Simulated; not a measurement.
# Ag/LiH/TiAl: conductance against the thickness of the layer, part 5 of 6

Aim: the conductance of Ag/LiH/TiAl junctions as the barrier thickens. The lower electrode is Ag fcc(001), the upper one TiAl L1_0(001); the barrier is LiH rock salt(001) (non-polar). In the first transport cell, after relaxation, the nearest pair of electrode and barrier is Ag–Li at 3.12 Å, along the normal, at the lower face and Ti–H at 1.97 Å, along the normal, at the upper one. All share a net of side 2.934 Å, which strains the lower electrode by +0.0 %, the upper one by +4.0 % and the barrier by +3.5 %, against typed lattice constants near PBE's. The first steps treat the bulk electrodes alone.

PBE DFT, plane waves, PAW files (the session's first sound run).

So far, transmission at the Fermi level (a spin, zone mean): step 5 (transmission over a wide range of energy) 3.2e-4; step 6 (27 atoms, atomic planes in the barrier 2, gap between the …) 0.00576; step 7 (29 atoms, atomic planes in the barrier 3, gap between the …) 0.00148. Also channels of the lower lead: step 5 0.924.

## Step 9: Conductance, atomic planes in the barrier 5, gap between the electrodes 13.33 Å

Level of this step: PBE DFT, plane waves, PAW files; ballistic transmission by layer matching between semi-infinite leads.

System of this step: Ag/LiH/TiAl. The cell holds 33 atoms: 8 Ag, 5 H, 5 Li, 8 Ti and 7 Al. Cell: a = 2.934 Å, b = 2.934 Å, c = 68.947 Å, α = 90.0°, β = 90.0°, γ = 90.0°. Regions: left electrode, 8 atoms (8 Ag); barrier, 10 atoms (5 H and 5 Li); right electrode, 15 atoms (8 Ti and 7 Al). Vacuum lies along c.

Barrier layers are added or taken out in the middle, and the relaxed faces stay.

Input file input.yaml:

```yaml
crystal:
  lattice:
    - [2.934, 0.0, 0.0]
    - [0.0, 2.934, 0.0]
    - [0.0, 0.0, 68.947398615]
  atoms:
    - { symbol: Ag, position: [0.5, 0.5, 0.1015266731] }
    - { symbol: Ag, position: [0.0, 0.0, 0.1314868453] }
    - { symbol: Ag, position: [0.5, 0.5, 0.1614470175] }
    - { symbol: Ag, position: [0.0, 0.0, 0.1914071897] }
    - { symbol: Ag, position: [0.5, 0.5, 0.2213673618] }
    - { symbol: Ag, position: [0.0, 0.0, 0.251327534] }
    - { symbol: Ag, position: [0.5, 0.5, 0.2812877062] }
    - { symbol: Ag, position: [0.0, 0.0, 0.3107981297] }
    - { symbol: H, position: [0.5, 0.5, 0.3581138751] }
    - { symbol: Li, position: [0.0, 0.0, 0.3560501342] }
    - { symbol: H, position: [0.0, 0.0, 0.3870062486] }
    - { symbol: Li, position: [0.5, 0.5, 0.3851046744] }
    - { symbol: H, position: [0.5, 0.5, 0.4161301858] }
    - { symbol: Li, position: [0.0, 0.0, 0.4142286116] }
    - { symbol: H, position: [0.0, 0.0, 0.4453091284] }
    - { symbol: Li, position: [0.5, 0.5, 0.4432975433] }
    - { symbol: H, position: [0.5, 0.5, 0.4754919209] }
    - { symbol: Li, position: [0.0, 0.0, 0.4725901728] }
    - { symbol: Ti, position: [0.5, 0.5, 0.5040830547] }
    - { symbol: Al, position: [0.0, 0.0, 0.5311707783] }
    - { symbol: Ti, position: [0.5, 0.5, 0.5594248205] }
    - { symbol: Al, position: [0.0, 0.0, 0.5876788627] }
    - { symbol: Ti, position: [0.5, 0.5, 0.6159329049] }
    - { symbol: Al, position: [0.0, 0.0, 0.6441869471] }
    - { symbol: Ti, position: [0.5, 0.5, 0.6724409893] }
    - { symbol: Al, position: [0.0, 0.0, 0.7006950315] }
    - { symbol: Ti, position: [0.5, 0.5, 0.7289490737] }
    - { symbol: Al, position: [0.0, 0.0, 0.7572031159] }
    - { symbol: Ti, position: [0.5, 0.5, 0.7854571581] }
    - { symbol: Al, position: [0.0, 0.0, 0.8137112003] }
    - { symbol: Ti, position: [0.5, 0.5, 0.8419652425] }
    - { symbol: Al, position: [0.0, 0.0, 0.8702192847] }
    - { symbol: Ti, position: [0.5, 0.5, 0.8984733269] }
kpoints:
  mp_grid: { grid: [10, 10, 1] }
scf:
  occupations: { method: fermi_dirac, width: 0.1 }
  max_iter: 150
hamiltonian:
  xc: pbe
output:
  transmission:
    kmesh: [24, 24]
    e_range: [-0.26, 0.27]
    de: 0.0375
    leads: [[3, 4], [25, 27]]
```

Started as:

```console
$ dft run input.yaml --threads 4 --pin off --max-ram 12288MiB --backend cpu --events-out ev --progress --plain --runs-dir out
```

Numbers of over 12 decimals in the logs are rounded to 6 here.

The log of the run:

```text
[...]
Crystal: 33 atoms, lattice volume = 593.524 Å³
Basis set: ecut = 420 eV, 11411 PW (Γ)
Bands: 178, of which v1, the nominal top of the filled ones, is band 145 counted from 1 (144 counted from 0)
Symmetry: 8 space group operations
[...]
k-points: 21 of 100
[...]
channels       : 9.322917e-1 a spin
[...]
slowest decay  : 0.0964 /Å at (0.4167, 0.4167)
[...]
filled         : 15.1 meV over the level at which it is neutral
    channels       : 8.177083e-1 a spin
[...]
slowest decay  : 0.0485 /Å at (0.4167, 0.2083)
  junction   : crystal 0 to crystal 1, 13.53 to 48.04 Å
    transmission   : 1.228147e-4 a spin
[...]
resistance     : 8.7141e0 Ω µm² beyond half of each lead's own
[key lines of the parts left out:]
SCF converged after 11 iterations
Free energy (F): -85594.207662 eV
Fermi energy:    8.112460 eV
```

Run time: 3 min. Hardware: 4 threads of Arm Neoverse V2, shared host; peak memory 3.2 GiB; 11 min of CPU time.

G = 1.1e11 S/m² (1/G = 8.72 Ω µm²), 0.30 times the step before of this kind. The largest error estimate is 22 %, from the mesh across the current. In the worse lead the potential repeats within 8.3 meV, which the program lets pass, though it still puts 9.3 % of error on the junction's conductance through them.

## Step 10: Conductance on a fine mesh, atomic planes in the barrier 6, gap between the electrodes 15.33 Å

System of this step: Ag/LiH/TiAl. The cell holds 35 atoms: 8 Ag, 6 H, 6 Li, 8 Ti and 7 Al. Its edges and angles: a = 2.934 Å, b = 2.934 Å, c = 70.955 Å, α = 90.0°, β = 90.0°, γ = 90.0°. Regions: left electrode, 8 atoms (8 Ag); barrier, 12 atoms (6 H and 6 Li); right electrode, 15 atoms (8 Ti and 7 Al). Vacuum lies along c.

Barrier layers are added or taken out in the middle, and the relaxed faces stay.

Input file input.yaml:

```yaml
crystal:
  lattice:
    - [2.934, 0.0, 0.0]
    - [0.0, 2.934, 0.0]
    - [0.0, 0.0, 70.9554183215]
  atoms:
    - { symbol: Ag, position: [0.5, 0.5, 0.0986534949] }
    - { symbol: Ag, position: [0.0, 0.0, 0.1277658021] }
    - { symbol: Ag, position: [0.5, 0.5, 0.1568781093] }
    - { symbol: Ag, position: [0.0, 0.0, 0.1859904165] }
    - { symbol: Ag, position: [0.5, 0.5, 0.2151027236] }
    - { symbol: Ag, position: [0.0, 0.0, 0.2442150308] }
    - { symbol: Ag, position: [0.5, 0.5, 0.273327338] }
    - { symbol: Ag, position: [0.0, 0.0, 0.3020026242] }
    - { symbol: H, position: [0.5, 0.5, 0.3479793465] }
    - { symbol: Li, position: [0.0, 0.0, 0.3459740089] }
    - { symbol: H, position: [0.0, 0.0, 0.3760540734] }
    - { symbol: Li, position: [0.5, 0.5, 0.3742063132] }
    - { symbol: H, position: [0.5, 0.5, 0.4043538108] }
    - { symbol: Li, position: [0.0, 0.0, 0.4025060506] }
    - { symbol: H, position: [0.0, 0.0, 0.4326535482] }
    - { symbol: Li, position: [0.5, 0.5, 0.430805788] }
    - { symbol: H, position: [0.5, 0.5, 0.4610067344] }
    - { symbol: Li, position: [0.0, 0.0, 0.4590520767] }
    - { symbol: H, position: [0.0, 0.0, 0.4903353618] }
    - { symbol: Li, position: [0.5, 0.5, 0.4875157324] }
    - { symbol: Ti, position: [0.0, 0.0, 0.518117374] }
    - { symbol: Al, position: [0.5, 0.5, 0.5444385222] }
    - { symbol: Ti, position: [0.0, 0.0, 0.5718929824] }
    - { symbol: Al, position: [0.5, 0.5, 0.5993474426] }
    - { symbol: Ti, position: [0.0, 0.0, 0.6268019028] }
    - { symbol: Al, position: [0.5, 0.5, 0.6542563631] }
    - { symbol: Ti, position: [0.0, 0.0, 0.6817108233] }
    - { symbol: Al, position: [0.5, 0.5, 0.7091652835] }
    - { symbol: Ti, position: [0.0, 0.0, 0.7366197437] }
    - { symbol: Al, position: [0.5, 0.5, 0.764074204] }
    - { symbol: Ti, position: [0.0, 0.0, 0.7915286642] }
    - { symbol: Al, position: [0.5, 0.5, 0.8189831244] }
    - { symbol: Ti, position: [0.0, 0.0, 0.8464375846] }
    - { symbol: Al, position: [0.5, 0.5, 0.8738920449] }
    - { symbol: Ti, position: [0.0, 0.0, 0.9013465051] }
kpoints:
  mp_grid: { grid: [10, 10, 1] }
scf:
  occupations: { method: fermi_dirac, width: 0.1 }
  max_iter: 150
hamiltonian:
  xc: pbe
output:
  transmission:
    kmesh: [24, 24]
    e_range: [-0.26, 0.27]
    de: 0.0375
    leads: [[3, 4], [27, 29]]
```

The log of the run:

```text
[...]
Crystal: 35 atoms, lattice volume = 610.810 Å³
Basis set: ecut = 420 eV, 11721 PW (Γ)
Bands: 182, of which v1, the nominal top of the filled ones, is band 147 counted from 1 (146 counted from 0)
Symmetry: 8 space group operations
[...]
k-points: 21 of 100
[...]
channels       : 9.322917e-1 a spin
[...]
slowest decay  : 0.0963 /Å at (0.4167, 0.4167)
[...]
filled         : 15.0 meV over the level at which it is neutral
    channels       : 8.177083e-1 a spin
[...]
slowest decay  : 0.0485 /Å at (0.4167, 0.2083)
  junction   : crystal 0 to crystal 1, 13.53 to 50.04 Å
    transmission   : 3.811191e-5 a spin
[...]
resistance     : 2.8159e1 Ω µm² beyond half of each lead's own
[key lines of the parts left out:]
SCF converged after 11 iterations
Free energy (F): -85815.571581 eV
Fermi energy:    7.948759 eV
```

Wall time 3.1 min (4 threads); peak memory 3.3 GiB; 11 min of CPU time.

One spin. Transmission, zone mean against energy, zero at the Fermi level:

```
energy (eV)  transmission, zone mean
     -0.260                   2.3e-5
     -0.223                   2.5e-5
     -0.185                   2.7e-5
     -0.147                   3.0e-5
     -0.110                   3.1e-5
     -0.072                   3.1e-5
     -0.035                   3.6e-5
      0.003                   3.8e-5
      0.040                   4.6e-5
      0.077                   4.7e-5
      0.115                   5.5e-5
      0.152                   5.8e-5
      0.190                   6.4e-5
      0.228                   6.7e-5
      0.265                   8.3e-5
```

G = 3.6e10 S/m² (1/G = 28.2 Ω µm²), 0.31 times the step before of this kind. The largest error estimate is 25 %, from the mesh across the current. In the worse lead the potential repeats within 8.4 meV, which the program lets pass, though it still puts 8.5 % of error on the junction's conductance through them.

## Step 11: Comparing the runs

Times are for 4 threads of Arm Neoverse V2, shared host. The runs compared:

```
no.  gap between the electrodes (Å)  junction conductance (S/m²)  resistance-area product beyond the leads (Ω um²)     time  memory (GiB)
  1                             7.3                      5.41e12                                            0.1836  2.5 min           2.8
  2                            9.31                      1.39e12                                            0.7179  2.7 min           2.9
  3                           11.32                      3.87e11                                             2.583  2.8 min           3.0
  4                           13.33                      1.15e11                                             8.714    3 min           3.2
  5                           15.33                      3.55e10                                             28.16  3.1 min           3.3
```

The runs together. The transmission, zone mean by energy, zero at the Fermi level:

```
energy (eV)      7.3     9.31   11.32   13.33   15.33
     -0.260  0.00507  0.00108  2.8e-4  7.9e-5  2.3e-5
     -0.223  0.00543  0.00123  3.2e-4  8.7e-5  2.5e-5
     -0.185  0.00529  0.00122  3.2e-4  9.0e-5  2.7e-5
     -0.147  0.00547  0.00132  3.5e-4  1.0e-4  3.0e-5
     -0.110  0.00519  0.00129  3.5e-4  1.0e-4  3.1e-5
     -0.072  0.00513  0.00127  3.5e-4  1.0e-4  3.1e-5
     -0.035  0.00578  0.00146  4.0e-4  1.2e-4  3.6e-5
      0.003  0.00576  0.00148  4.1e-4  1.2e-4  3.8e-5
      0.040  0.00647  0.00170  4.8e-4  1.5e-4  4.6e-5
      0.077  0.00685  0.00179  5.1e-4  1.5e-4  4.7e-5
      0.115  0.00828  0.00216  6.0e-4  1.8e-4  5.5e-5
      0.152  0.00852  0.00220  6.2e-4  1.8e-4  5.8e-5
      0.190  0.00868  0.00231  6.6e-4  2.0e-4  6.4e-5
      0.228  0.00791  0.00213  6.3e-4  2.0e-4  6.7e-5
      0.265  0.00880  0.00248  7.5e-4  2.4e-4  8.3e-5
```

## Step 12: Fit against thickness

This step: Fit of the logarithm of the conductance against the barrier's thickness, from PBE DFT, plane waves, PAW files.

No new run: the logarithm is fitted against the thickness.

This step gave:

```
decay constant of the conductance : 0.62 Å⁻¹
r.m.s. misfit of ln G             : 0.05
```

From the end points alone, β = ln(5.41e+12 / 3.55e+10) / 8.03 Å = 5.03 / 8.03 Å = 0.63 Å⁻¹. One end point carries an error estimate of 81 %; a factor of 1.8 on it would move β by 0.07 Å⁻¹.

(Continued in part 6 of 6.)

[Logs are printed without paths, hosts, clocks, repeated set-up lines and the standing remarks that a program may print on its own settings, such as how far it seeks lower states.]

[Hosts, paths, dates, database ids (printed as entryN), source tags and the programs' standing remarks are cut or masked in the printed files.]
